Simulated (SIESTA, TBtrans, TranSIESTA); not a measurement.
# Transport through 3 layers of MgO(001) between Au(100) leads, part 2 of 5

How does 3 layers of MgO(001) between Au(100) leads carry current as the voltage rises? The current runs along the third cell vector; the first and last atoms are layers of the leads.

SIESTA 5.4.2, TranSIESTA 5.4.2 and TBtrans 5.4.2; PBE, numerical atomic orbitals (DZP), PseudoDojo norm-conserving files converted to PSML; Green functions with half-infinite leads (the session's first sound run).

So far. Step 2 (The electrode): SIESTA lists orbital radii in bohr. The longest on the lead's atoms, 6.13 bohr, is 3.24 Å, so two such orbitals overlap up to 6.49 Å; the nearest atoms of layers two apart are 10.63 Å apart. The projectors of the pseudopotentials let the Hamiltonian reach a little farther than the overlap.

### 3. The junction at zero bias, case first run

This step: PBE, numerical atomic orbitals (DZP), PseudoDojo norm-conserving files converted to PSML; open system by non-equilibrium Green functions (TranSIESTA 5.4.2).

Now the junction itself. A periodic cycle gives a start, then the density is found from Green functions with open boundaries, summed on a complex contour that starts below the deepest valence shell.

File DEV.fdf:

```
SystemLabel DEV
NumberOfAtoms 19
NumberOfSpecies 3
%block ChemicalSpeciesLabel
  1 79 Au
  2 8 O
  3 12 Mg
%endblock ChemicalSpeciesLabel
LatticeConstant 1.0 Ang
%block LatticeVectors
  2.948635 0.000000 0.000000
  0.000000 2.948635 0.000000
  0.000000 0.000000 34.460000
%endblock LatticeVectors
AtomicCoordinatesFormat Ang
%block AtomicCoordinatesAndAtomicSpecies
  0.000000 0.000000 1.042500 1
  1.474318 1.474318 3.127500 1
  0.000000 0.000000 5.212500 1
  1.474318 1.474318 7.297500 1
  0.000000 0.000000 9.382500 1
  1.474318 1.474318 11.467500 1
  1.474318 1.474318 14.067500 2
  0.000000 0.000000 14.067500 3
  0.000000 0.000000 16.187500 2
  1.474318 1.474318 16.187500 3
  1.474318 1.474318 18.307500 2
  0.000000 0.000000 18.307500 3
  1.474318 1.474318 20.907500 1
  0.000000 0.000000 22.992500 1
  1.474318 1.474318 25.077500 1
  0.000000 0.000000 27.162500 1
  1.474318 1.474318 29.247500 1
  0.000000 0.000000 31.332500 1
  1.474318 1.474318 33.417500 1
%endblock AtomicCoordinatesAndAtomicSpecies
XC.Functional GGA
XC.Authors PBE
PAO.BasisSize DZP
PAO.EnergyShift 0.01 Ry
PAO.SplitNorm 0.15
Mesh.Cutoff 300 Ry
ElectronicTemperature 300 K
Spin non-polarized
MaxSCFIterations 200
SCF.MustConverge true
SCF.DM.Tolerance 0.002
SCF.H.Tolerance 0.03 eV
TS.SCF.DM.Tolerance 0.0001
TS.SCF.H.Tolerance 2.205e-04 Ry
SCF.Mixer.Method Pulay
SCF.Mixer.Weight 0.05
SCF.Mixer.History 10
WriteMullikenPop 1
%block kgrid.MonkhorstPack
  10 0 0 0.0
  0 10 0 0.0
  0 0 2 0.0
%endblock kgrid.MonkhorstPack
%block TS.Elecs
  Left
  Right
%endblock TS.Elecs
%block TS.Elec.Left
  HS ELEC.TSHS
  DM-init bulk
  chemical-potential Left
  semi-inf-direction -A3
  electrode-position 1
  bulk true
  Eta 0.0001 eV
  Out-of-core false
  tbt.Out-of-core false
%endblock TS.Elec.Left
%block TS.Elec.Right
  HS ELEC.TSHS
  DM-init bulk
  chemical-potential Right
  semi-inf-direction +A3
  electrode-position end -1
  bulk true
  Eta 0.0001 eV
  Out-of-core false
  tbt.Out-of-core false
%endblock TS.Elec.Right
%block TS.ChemPots
  Left
  Right
%endblock TS.ChemPots
%block TS.ChemPot.Left
  mu V/2
  contour.eq
    begin
      C-Left
      T-Left
    end
%endblock TS.ChemPot.Left
%block TS.Contour.C-Left
  part circle
  from -130.0 eV + V/2 to -10 kT + V/2
  points 40
  method g-legendre
%endblock TS.Contour.C-Left
%block TS.Contour.T-Left
  part tail
  from prev to inf
  points 10
  method g-fermi
%endblock TS.Contour.T-Left
%block TS.ChemPot.Right
  mu -V/2
  contour.eq
    begin
      C-Right
      T-Right
    end
%endblock TS.ChemPot.Right
%block TS.Contour.C-Right
  part circle
  from -130.0 eV - V/2 to -10 kT - V/2
  points 40
  method g-legendre
%endblock TS.Contour.C-Right
%block TS.Contour.T-Right
  part tail
  from prev to inf
  points 10
  method g-fermi
%endblock TS.Contour.T-Right
TS.Elecs.Neglect.Principal true
TS.Contours.Eq.Pole 2.5 eV
%block TS.Contours.nEq
  neq
%endblock TS.Contours.nEq
%block TS.Contour.nEq.neq
  part line
  from -|V|/2 - 5 kT to |V|/2 + 5 kT
  delta 0.02 eV
  method mid-rule
%endblock TS.Contour.nEq.neq
Diag.ParallelOverK true
SaveElectrostaticPotential true
DM.UseSaveDM true
SolutionMethod transiesta
TS.Voltage 0 eV
TS.SCF.dQ.Converge false
TS.Contours.nEq.Eta 0.005 eV
```

Command:

```
$ OMP_NUM_THREADS=1 mpirun -n 8 siesta DEV.fdf > main.scf0.out
```

Log:

```text
[set-up: chosen lines alone; mixer, timer, moment and ruler lines and repeats of a warning are left out throughout]
                           *  WELCOME TO SIESTA  *
reinit: Reading from file DEV.fdf
reinit: System Label: DEV
Semicore shell(s) with  8 electrons included in the valence for Au
Semicore shell(s) with  8 electrons included in the valence for Mg
# WARNING: This information might be incomplete!
siesta: System type = bulk
initatomlists: Number of atoms, orbitals, and projectors:     19   313   388
redata: Spin configuration                          = none
redata: Mesh Cutoff                                 =   300.0000 Ry
redata: Max. number of SCF Iter                     =      200
Total number of electrons:   295.000000
siesta: k-grid: Number of k-points = 116
Electrode: Left has very few k-points in the semi-infinite direction, at least 20 is recommended.
ts: Voltage                                         =    0.0000 Volts
ts: Electronic temperature                          =  300.000000 K
ts: Solution method                                 =    BTD
ts:           >> Electrodes <<
ts: >> Left
ts:   Semi-infinite direction for electrode         = negative wrt. E3
ts:   Chemical shift                                =    0.000000 eV
ts:   Electronic temperature                        =  300.000000 K
ts:   Bulk H, S in electrode region                 =    T
ts: >> Right
ts:   Semi-infinite direction for electrode         = positive wrt. E3
ts:   Chemical shift                                =    0.000000 eV
ts:   Electronic temperature                        =  300.000000 K
ts:   Bulk H, S in electrode region                 =    T
ts:            >> Residual contour <<
ts:    Number of poles                              =   16
ts:          >> Equilibrium contour <<
 Left principal cell is perfect!
 Right principal cell is perfect!
Attempting to read DM, EDM from TSDE file... Failed...
Attempting to read DM from file... Failed...
transiesta: Initialization run using siesta
InitMesh: MESH = 32 x 32 x 360 = 368640
InitMesh: Mesh cutoff (required, used) =   300.000   301.631 Ry
[...]
iscf     Eharris(eV)        E_KS(eV)     FreeEng(eV)     dDmax    Ef(eV) dHmax(eV)
   scf:    1   -58016.624726   -58410.796809   -58410.810471  1.774564  0.307293196.481751
   scf:    2   -50675.872790   -56214.629693   -56214.658404  4.921746  4.127709730.617325
   scf:    3   -58274.462239   -58558.690468   -58558.703584  5.064835 -0.076991 67.972852
   scf:    4   -58598.250113   -58583.209504   -58583.225294  0.184163 -0.097335 20.884130
   scf:    5   -58596.428503   -58592.831604   -58592.844308  0.150230 -0.368206 30.040258
   scf:    6   -58607.206393   -58602.989535   -58603.000030  0.267117 -1.241279 43.960569
   scf:    7   -58605.497337   -58604.657038   -58604.666752  0.066337 -1.455017 43.733100
   scf:    8   -58613.885597   -58612.030398   -58612.038012  0.205056 -2.162667  5.090290
   scf:    9   -58610.878327   -58611.812410   -58611.821761  0.091009 -2.246761 10.222102
   scf:   10   -58612.231337   -58612.239484   -58612.248517  0.059855 -2.189774  1.375613
   scf:   11   -58612.226090   -58612.244822   -58612.253742  0.012677 -2.223007  1.321869
   scf:   12   -58612.263529   -58612.256451   -58612.265273  0.009114 -2.203629  0.522662
   scf:   13   -58612.053217   -58612.195917   -58612.204451  0.021540 -2.175865  4.560982
   scf:   14   -58612.097402   -58612.233497   -58612.242764  0.025142 -2.242737  2.856667
   scf:   15   -58612.234404   -58612.259319   -58612.268429  0.016227 -2.220080  0.968215
   scf:   16   -58612.264967   -58612.263794   -58612.272931  0.006559 -2.223223  0.184969
   scf:   17   -58612.262966   -58612.263689   -58612.272861  0.002329 -2.224711  0.233102
   scf:   18   -58612.264067   -58612.264015   -58612.273159  0.001569 -2.223743  0.037788
   scf:   19   -58612.264056   -58612.264040   -58612.273183  0.000545 -2.223595  0.024215
SCF Convergence by DM+H criterion
max |DM_out - DM_in|         :     0.0005447629
max |H_out - H_in|      (eV) :     0.0242145699
SCF cycle converged after 19 iterations
[...]
*  WELCOME TO TRANSIESTA  *
[...]
transiesta: Initializing bulk DM in electrodes.
[...]
transiesta: Charge distribution, target =    295.00000
Total charge                  [Q]  :    295.00428
Device                        [D]  :    142.42042
Left                          [E1] :    75.42801
Left                 / device [C1] :     0.58102
Right                         [E2] :    75.42801
Right                / device [C2] :     0.57483
Other                         [O]  :      0.57199
Excess charge                [dQ]  :  4.27968E-03
ts-q:         D        E1        C1        E2        C2         dQ
ts-q:   142.483    75.428     0.590    75.428     0.595  0.967E-01
[...]
iscf     Eharris(eV)        E_KS(eV)     FreeEng(eV)     dDmax    Ef(eV) dHmax(eV)
ts-scf:    1   -68386.817605   -68386.363135   -68386.363135  0.017073 -2.223595  2.696077
ts-q:   142.273    75.428     0.558    75.428     0.511 -0.230E+00
ts-scf:    2   -68379.668902   -68383.795192   -68383.795192  0.064811 -2.223595  8.849283
ts-q:   142.408    75.428     0.562    75.428     0.585 -0.165E-01
ts-scf:    3   -68386.756481   -68385.572007   -68385.572007  0.056302 -2.223595  2.803987
ts-q:   142.427    75.428     0.582    75.428     0.577  0.143E-01
ts-scf:    4   -68386.083298   -68385.865750   -68385.865750  0.018908 -2.223595  0.227970
ts-q:   142.423    75.428     0.580    75.428     0.574  0.518E-02
ts-scf:    5   -68385.671127   -68385.768489   -68385.768489  0.002087 -2.223595  0.154740
ts-q:   142.422    75.428     0.579    75.428     0.573  0.222E-02
ts-scf:    6   -68385.707484   -68385.738030   -68385.738030  0.001049 -2.223595  0.077901
ts-q:   142.424    75.428     0.578    75.428     0.573  0.345E-02
ts-scf:    7   -68385.719886   -68385.729013   -68385.729013  0.001083 -2.223595  0.047589
ts-q:   142.420    75.428     0.577    75.428     0.570 -0.426E-02
ts-scf:    8   -68385.562055   -68385.646216   -68385.646216  0.002206 -2.223595  0.308128
ts-q:   142.421    75.428     0.577    75.428     0.571 -0.297E-02
ts-scf:    9   -68385.669567   -68385.657860   -68385.657860  0.000392 -2.223595  0.248205
ts-q:   142.425    75.428     0.578    75.428     0.573  0.347E-02
ts-scf:   10   -68385.735845   -68385.697199   -68385.697199  0.002450 -2.223595  0.091392
ts-q:   142.428    75.428     0.579    75.428     0.576  0.114E-01
ts-scf:   11   -68385.850042   -68385.774096   -68385.774096  0.002215 -2.223595  0.366082
ts-q:   142.424    75.428     0.578    75.428     0.572  0.234E-02
ts-scf:   12   -68385.609557   -68385.692306   -68385.692306  0.002795 -2.223595  0.013397
ts-q:   142.423    75.428     0.578    75.428     0.572  0.753E-03
ts-scf:   13   -68385.670544   -68385.681470   -68385.681470  0.000508 -2.223595  0.064653
ts-q:   142.424    75.428     0.578    75.428     0.572  0.208E-02
ts-scf:   14   -68385.702612   -68385.692040   -68385.692040  0.000393 -2.223595  0.000489
ts-q:   142.424    75.428     0.578    75.428     0.572  0.209E-02
ts-scf:   15   -68385.692415   -68385.692228   -68385.692228  0.000003 -2.223595  0.000527
SCF Convergence by DM+H criterion
max |DM_out - DM_in|         :     0.0000033451
max |H_out - H_in|      (eV) :     0.0005268068
     Q(TS) - Q(dev)          :     0.0020859146
SCF cycle converged after 15 iterations
[...]
siesta: E_KS(eV) =           -58612.2591
[...]
Max    0.701786    constrained
[...]
Max    0.701786    constrained
[...]
transiesta: Charge distribution, target =    295.00000
Total charge                  [Q]  :    295.00209
Device                        [D]  :    142.42390
Left                          [E1] :    75.42801
Left                 / device [C1] :     0.57781
Right                         [E2] :    75.42801
Right                / device [C2] :     0.57237
Other                         [O]  :      0.57199
Excess charge                [dQ]  :  2.08591E-03
[...]
siesta: Final energy (eV):
siesta:  Band Struct. =   -9804.981266
siesta:       Kinetic =   18702.937200
siesta:       Hartree =   17239.701213
siesta:         Edftu =       0.000000
siesta:       Eso     =       0.000000
siesta:    Ext. field =       0.000000
siesta:         Exch. =   -9610.737733
siesta:         Corr. =    -592.889407
siesta:     Bulk bias =       0.000000
siesta:   Exch.-corr. =  -10203.627140
siesta:  Ion-electron =  -55148.695393
siesta:       Ion-ion =  -29202.574985
siesta:       Ekinion =       0.000000
siesta: D3 dispersion =       0.000000
siesta:         Total =  -58612.259105
ts:         E-dN  =       0.000000
ts:     Band Stru =   -4693.350822
ts:       Kinetic =    9468.980949
ts:      Ion-elec =  -55688.172265
ts:         Total =  -68385.692228
siesta:         Fermi =      -2.223595
siesta: Atomic forces (eV/Ang):
siesta:      1    0.000002    0.000002   -0.002055
siesta:      2   -0.000001   -0.000001    0.000276
siesta:      3    0.000002    0.000002    0.034145
siesta:      4   -0.000001   -0.000001   -0.103456
siesta:      5    0.000001    0.000001    0.180627
siesta:      6    0.000000   -0.000001   -0.347183
siesta:      7   -0.000004   -0.000002    0.428352
siesta:      8    0.000004    0.000003   -0.701786
siesta:      9    0.000004    0.000008   -0.001663
siesta:     10   -0.000007   -0.000010   -0.068654
siesta:     11   -0.000004   -0.000002   -0.416978
siesta:     12    0.000004    0.000003    0.636574
siesta:     13   -0.000000   -0.000002    0.357188
siesta:     14    0.000001    0.000001   -0.124451
siesta:     15   -0.000001   -0.000001    0.034562
siesta:     16    0.000002    0.000002   -0.002671
siesta:     17   -0.000001   -0.000001   -0.023685
siesta:     18    0.000002    0.000002   -0.000250
siesta:     19   -0.000001   -0.000001    0.002071
siesta: ----------------------------------------
siesta:    Tot    0.000002    0.000002   -0.119037
[...]
WARNING: BASIS_ENTHALPY and BASIS_HARRIS_ENTHALPY files are deprecated. They will be removed in future releases.
[...]
Mulliken Atomic Populations:
Atom #   charge [q] valence [e]  Species
     1    -0.000000   19.000000  Au
     2     0.000000   19.000000  Au
     3    -0.000040   19.000040  Au
     4    -0.002869   19.002869  Au
     5     0.009925   18.990075  Au
     6     0.029002   18.970998  Au
     7    -0.834464    6.834464  O
     8     0.827228    9.172772  Mg
     9    -0.965855    6.965855  O
    10     0.906349    9.093651  Mg
    11    -0.834400    6.834400  O
    12     0.827054    9.172946  Mg
    13     0.028917   18.971083  Au
    14     0.008945   18.991055  Au
    15    -0.001689   19.001689  Au
    16    -0.000241   19.000241  Au
    17     0.000053   18.999947  Au
    18    -0.000000   19.000000  Au
    19     0.000000   19.000000  Au
--------------------
 Total    -0.002086
[...]
Job completed
Job completed
```

Run time: 5.4 min. Hardware: 8 MPI ranks of Arm Neoverse N1, shared host; peak memory 1.6 GiB.

This step gave:

- orbitals: 313
- excess charge of the open region: 0.00209 e

The open region is not held to a fixed charge; it ends 0.0021 electron over neutrality, which is small.

(Part 2 of 5 ends here.)

[Logs are printed without paths, hosts, clocks, repeated set-up lines and the standing remarks that a program may print on its own settings, such as how far it seeks lower states.]

[Hosts, paths, dates, database ids (printed as entryN), source tags and the programs' standing remarks are cut or masked in the printed files.]

[The hand estimate by Mott's formula is printed only where it lies within 25 % of the full integral.]
